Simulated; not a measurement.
# SrTeSe4 (built on the sites of a database entry of SrSO4): relaxing the cell for a phonon run

Aim: bring SrTeSe4 (built on the sites of a database entry of SrSO4) to small forces and stress, as phonons need.

Method: DFT PBEsol, scalar-relativistic, plane waves, PAW.

This is a report of a sequence of runs, with most program output left out.

The structure was built from a prototype and need not be the compound's stable phase.

### 1. The starting structure

The structure is cubic, space group F-43m (No. 216). The conventional cell has a = 8.378 Å, b = 8.378 Å, c = 8.378 Å, α = 90.00°, β = 90.00°, γ = 90.00°. Nearest to Sr lie 12 Se at 3.49 Å and 6 Te at 4.19 Å. Nearest to Te lie 4 Se at 1.73 Å and 6 Sr at 4.19 Å. Se has 1 Te at 1.73 Å and 3 Sr at 3.49 Å nearest. Farther neighbours and most contacts between anions are not listed.

### 2. Probe on a coarse mesh

A quick single point on a coarse mesh tells whether the cell has a gap and how far it is from rest, which sets the k mesh and smearing that follow.

input.yaml reads:

```yaml
crystal:
  lattice:
    - [0.0, 4.18892, 4.18892]
    - [4.18892, 0.0, 4.18892]
    - [4.18892, 4.18892, 0.0]
  atoms:
    - { symbol: Sr, position: [0.5, 0.5, 0.5] }
    - { symbol: Te, position: [0.0, 0.0, 0.0] }
    - { symbol: Se, position: [0.881057, 0.881057, 0.881057] }
    - { symbol: Se, position: [0.356829, 0.881057, 0.881057] }
    - { symbol: Se, position: [0.881057, 0.356829, 0.881057] }
    - { symbol: Se, position: [0.881057, 0.881057, 0.356829] }
kpoints:
  mp_grid: { grid: [4, 4, 4] }
hamiltonian:
  xc: pbesol
scf:
  occupations: { method: gaussian, width: 0.1 }
output:
  forces: true
  stress: true
  eigenvalues: true
```

Command:

```
dft run input.yaml --threads 8 --pin off --max-ram 14336MiB --backend cpu --events-out ev --progress --plain --runs-dir out
```

Elapsed: 1.7 s, on 8 threads of Intel Xeon Platinum 8488C (Sapphire Rapids), shared host; peak memory 0.62 GiB; 5 s of CPU time.

Numbers from this step:

```yaml
pressure: 135.5 GPa
volume_per_atom: 24.50 Å³
gap_on_the_k_mesh: 0.6617 eV
direct_gap_on_mesh: 0.7020 eV
```

The coarse mesh shows a gap of 0.66 eV and a pressure of 135.5 GPa.

### 3. Rough relaxation

The start is far from rest, so a relaxation with loose tolerances brings it close first.

Edit input.yaml of step 2 so:

```diff
@@ -22 +22,6 @@
   eigenvalues: true
+relax:
+  adjacent_minimum: "off"
+  f_tol: 0.05
+  max_steps: 80
+  cell: { stress_tol: 0.5 }
```

Wall time 7.9 s (8 threads); peak memory 0.87 GiB.

Relaxation path:

```
step  energy less that of the first step (eV)  largest force component (eV/Å)  pressure (GPa)  volume (Å³)
   1                                   0.0000                         29.0860          135.47       147.01
   2                                 -30.1757                         10.1662           65.54       154.95
   3                                 -39.6748                          4.5017           30.99       178.92
   4                                 -43.8906                          1.8483           13.09       204.89
   5                                 -45.3874                          0.7981            3.90       230.79
   6                                 -45.6357                          0.1939           -1.44       249.50
   7                                 -45.6800                          0.0105            0.06       242.82
  8*                                 -45.8356                          0.0126            1.30       242.82
   9                                 -45.8691                          0.0032            0.42       249.26
 10*                                 -45.8695                          0.0032            0.42       249.26
```

Relaxation steps marked * repeat the geometry before them on a plane-wave basis chosen anew for their cell, so energy and pressure can jump there.

The run keeps the 24 symmetry operations that it works with, so distortions that break them were not tested.

```
     cell as run  before  after   change
           a (Å)   5.924  7.064  +19.2 %
           b (Å)   5.924  7.064  +19.2 %
           c (Å)   5.924  7.064  +19.2 %
volume (Å³/atom)   24.50  41.54  +69.6 %
```

The atoms that moved most (Å, as changes of fractional coordinates times the final cell):

```
atom      dx      dy      dz  length
 Se6   0.245   0.245  -0.245   0.425
 Se5   0.245  -0.245   0.245   0.425
 Se4  -0.245   0.245   0.245   0.425
 Se3  -0.245  -0.245  -0.245   0.425
```

Final coordinates:

```xyz
6
Lattice="0.0000 4.9951 4.9951 4.9951 0.0000 4.9951 4.9951 4.9951 0.0000" Properties=species:S:1:pos:R:3 pbc="T T T"
Sr    4.9951    4.9951    4.9951
Te    0.0000    0.0000    0.0000
Se    8.5567    8.5567    8.5567
Se    8.5567    6.4285    6.4285
Se    6.4285    8.5567    6.4285
Se    6.4285    6.4285    8.5567
```

Numbers from this step:

* pressure: 0.4173 GPa
* volume per atom: 41.54 Å³
* gap on the k-mesh: 0 eV

In this step the volume went from 24.50 to 41.54 Å³/atom.

### 4. Relaxation

Harmonic phonons are second derivatives at a point where the forces vanish, and they are wanted at zero stress, so atoms and cell are relaxed first.

input.yaml reads:

```yaml
crystal:
  lattice:
    - [0.0, 4.9950717187, 4.9950717187]
    - [4.9950717187, 0.0, 4.9950717187]
    - [4.9950717187, 4.9950717187, 0.0]
  atoms:
    - { symbol: Sr, position: [0.5, 0.5, 0.5] }
    - { symbol: Te, position: [0.0, 0.0, 0.0] }
    - { symbol: Se, position: [0.8565114069, 0.8565114069, 0.8565114069] }
    - { symbol: Se, position: [0.4304657793, 0.8565114069, 0.8565114069] }
    - { symbol: Se, position: [0.8565114069, 0.4304657793, 0.8565114069] }
    - { symbol: Se, position: [0.8565114069, 0.8565114069, 0.4304657793] }
kpoints:
  mp_grid: { grid: [6, 6, 6] }
hamiltonian:
  xc: pbesol
scf:
  occupations: { method: gaussian, width: 0.1 }
output:
  forces: true
  stress: true
  eigenvalues: true
  write_density: true
  write_potential: true
  elf: true
  volumetric_format: npy
relax:
  adjacent_minimum: "off"
  f_tol: 0.005
  max_steps: 80
  cell: { stress_tol: 0.05 }
```

Wall time 6.7 s (8 threads); peak memory 1 GiB.

Step by step:

```
step  energy less that of the first step (eV)  largest force component (eV/Å)  pressure (GPa)  volume (Å³)
   1                                   0.0000                          0.0675            0.32       249.26
   2                                  -0.0055                          0.0348           -0.07       253.97
   3                                  -0.0068                          0.0046            0.01       252.81
  4*                                  -0.0070                          0.0046            0.00       252.81
```

Relaxation steps marked * repeat the geometry before them on a plane-wave basis chosen anew for their cell, so energy and pressure can jump there.

The run keeps the 24 symmetry operations that it works with, so distortions that break them were not tested.

```
conventional cell, symmetrised  before   after  change
                         a (Å)   9.990  10.037  +0.5 %
                         b (Å)   9.990  10.037  +0.5 %
                         c (Å)   9.990  10.037  +0.5 %
              volume (Å³/atom)   41.54   42.13  +1.4 %
```

The atoms that moved most (Å, as changes of fractional coordinates times the final cell):

```
atom      dx      dy      dz  length
 Se3   0.010   0.010   0.010   0.017
 Se4   0.010  -0.010  -0.010   0.017
 Se5  -0.010   0.010  -0.010   0.017
 Se6  -0.010  -0.010   0.010   0.017
```

Numbers from this step:

- pressure: 0.004909 GPa
- volume per atom: 42.13 Å³

Electrostatic potential energy in the ac plane of the cell as run, not the conventional one, at fractional y = 0.857, with atoms of Se within 0.2 Å of it. With pseudopotentials it is smooth inside the atoms' cores, unlike the true potential.

Values in eV, 11 rows by 16 columns, each cell a mean:
```
 -4  -9  -7  -1  -7 -15 -10 -11  -3   6   6  -7 -14 -11 -12  -5
 -2   4   4   5   0 -13  -5  -3 -13  -3   5  -1 -13  -4  -4 -14
 -4   6   8   8   7   2  -8 -11 -14  -7   4   6  -1 -10 -12 -14
  5   7   8   8   8   8   7   4   2   4   6   6   5   5   2   2
  8   8   8   8   7   8   8   8   8   8   6  -1  -9  -7   1   7
  6   8   8   7   7   6   7   7   8   8   6  -6 -13  -7 -10  -6
 -2   7   8   8   7   6   6   6   7   8   8   3 -11  -7  -4 -13
 -3   6   8   8   7   7   6   6   7   7   8   8   4  -6 -12 -14
  0   4   7   8   8   8   7   7   7   8   8   8   8   5   1  -2
-14  -8   1   6   7   8   8   8   8   8   8   8   7   5   0 -10
-16 -17 -10   1   2  -2   0   5   8   8   7   3  -2  -1   1  -8
```
Columns run along a (7.1 Å; values clipped at the 3rd and 97th percentile), rows up along c (7.1 Å). Atoms in or near the plane, at fractional coordinates: Se at (0.86, 0.86), Se at (0.43, 0.86), Se at (0.86, 0.43).

Valence density in the ac plane of the cell as run, not the conventional one, at fractional y = 0.857, with atoms of Se within 0.2 Å of it. It is the smooth field of the valence electrons, not physical close to the nuclei.

Ten steps, logarithmic in the rise over the least value, from '_' (0 e/Å³) to '@' (33 e/Å³), each cell a mean:
```
..::::....::--====::..____..::--==--::..
..........::==##%%**--..__..::++%%%%++::
......__....--##@@@@++::......==%%@@%%--
::..______..::==%%%%**::..__..::**%%%%==
::..________..::--++==::..____..::==++--
....__________....::::....______....::::
..________________........________......
__________________________..........____
__________________________....::::::..__
__________________________..::==**++--..
..________________________..::++%%@@**::
..__________________________..--%%@@%%==
::..________________________..::==####==
::..__________________________..::--==--
....____________________________....::::
....______________________________......
......______________________________....
::::....__________________________....::
::::::..........____________..........::
::::::......::::....______....::::......
```
Columns run along a (7.1 Å), rows up along c (7.1 Å). Atoms in or near the plane, at fractional coordinates: Se at (0.86, 0.86), Se at (0.43, 0.86), Se at (0.86, 0.43).

ELF in the ac plane of the cell as run, not the conventional one, at fractional y = 0.857, with atoms of Se within 0.2 Å of it. It is the smooth field of the valence electrons, not physical close to the nuclei.

Values, 11 rows by 16 columns, each cell a mean:
```
0.51 0.46 0.47 0.54 0.61 0.63 0.60 0.75 0.71 0.31 0.43 0.79 0.76 0.57 0.58 0.60
0.61 0.41 0.31 0.36 0.56 0.64 0.35 0.31 0.67 0.59 0.27 0.54 0.68 0.33 0.30 0.64
0.79 0.58 0.23 0.12 0.35 0.70 0.79 0.72 0.73 0.66 0.31 0.19 0.48 0.66 0.69 0.79
0.74 0.69 0.39 0.10 0.10 0.39 0.68 0.76 0.68 0.46 0.23 0.19 0.23 0.29 0.46 0.65
0.22 0.25 0.23 0.10 0.03 0.07 0.20 0.26 0.20 0.17 0.36 0.60 0.66 0.62 0.50 0.31
0.58 0.27 0.09 0.04 0.01 0.01 0.02 0.03 0.07 0.24 0.63 0.81 0.70 0.44 0.64 0.78
0.81 0.68 0.34 0.08 0.01 0.00 0.00 0.01 0.04 0.21 0.57 0.79 0.78 0.44 0.32 0.71
0.67 0.59 0.34 0.11 0.03 0.01 0.01 0.01 0.01 0.05 0.16 0.39 0.59 0.65 0.61 0.65
0.53 0.39 0.20 0.08 0.08 0.11 0.08 0.03 0.04 0.09 0.10 0.09 0.16 0.33 0.50 0.56
0.47 0.45 0.38 0.25 0.32 0.49 0.48 0.23 0.08 0.25 0.49 0.46 0.31 0.29 0.42 0.47
0.46 0.45 0.47 0.50 0.57 0.73 0.80 0.70 0.29 0.21 0.64 0.80 0.74 0.59 0.52 0.49
```
Columns run along a (7.1 Å), rows up along c (7.1 Å). Atoms in or near the plane, at fractional coordinates: Se at (0.86, 0.86), Se at (0.43, 0.86), Se at (0.86, 0.43).

In this step the volume went from 41.54 to 42.13 Å³/atom.

### 5. Relaxing to small forces for the phonons

Phonons need a cell at rest on their own settings, so the relaxation is repeated with tight tolerances on forces and stress on the k mesh and occupations of the first response run.

input.yaml reads:

```yaml
crystal:
  lattice:
    - [0.0, 5.0186491668, 5.0186491668]
    - [5.0186491668, 0.0, 5.0186491668]
    - [5.0186491668, 5.0186491668, 0.0]
  atoms:
    - { symbol: Sr, position: [0.5, 0.5, 0.5] }
    - { symbol: Te, position: [0.0, 0.0, 0.0] }
    - { symbol: Se, position: [0.8574860465, 0.8574860465, 0.8574860465] }
    - { symbol: Se, position: [0.4275418605, 0.8574860465, 0.8574860465] }
    - { symbol: Se, position: [0.8574860465, 0.4275418605, 0.8574860465] }
    - { symbol: Se, position: [0.8574860465, 0.8574860465, 0.4275418605] }
kpoints:
  mp_grid: { grid: [6, 6, 6] }
hamiltonian:
  xc: pbesol
scf:
  occupations: { method: methfessel_paxton, width: 0.2 }
output:
  forces: true
  stress: true
  eigenvalues: true
relax:
  adjacent_minimum: "off"
  f_tol: 0.001
  max_steps: 60
  cell: { stress_tol: 0.01 }
```

It took 6.3 s on 8 threads; peak memory 1 GiB; 43 s of CPU time.

Little changed from the start: no atom moved by 0.005 Å and no cell edge by 0.1 %.

This step gave:

* pressure: 5.30e-4 GPa

The largest force component left is 0.032 meV/Å and the pressure is 0.001 GPa, within the tolerances set. The cell now holds 42.13 Å³/atom.

### 6. Outcome

```json
{"space group after relaxation (within 0.01 Å)": "F-43m", "lattice constant a": "10.037 Å", "lattice constant b": "10.037 Å", "lattice constant c": "10.037 Å", "volume per atom": "42.1 Å³"}
```

The largest force component left is 0.032 meV/Å and the pressure is 0.001 GPa, within the tolerances set. The cell now holds 42.13 Å³/atom. The relaxation keeps the symmetry of its start, so it says nothing on stability against lower symmetry. Spin-orbit coupling is left out, which can matter for the heavy elements here. The starting cell was built on a prototype and not taken from a measurement, so the phase need not exist.

[Logs are printed without paths, hosts, clocks, repeated set-up lines and the standing remarks that a program may print on its own settings, such as how far it seeks lower states.]

[Hosts, paths, dates, database ids (printed as entryN), source tags and the programs' standing remarks are cut or masked in the printed files.]
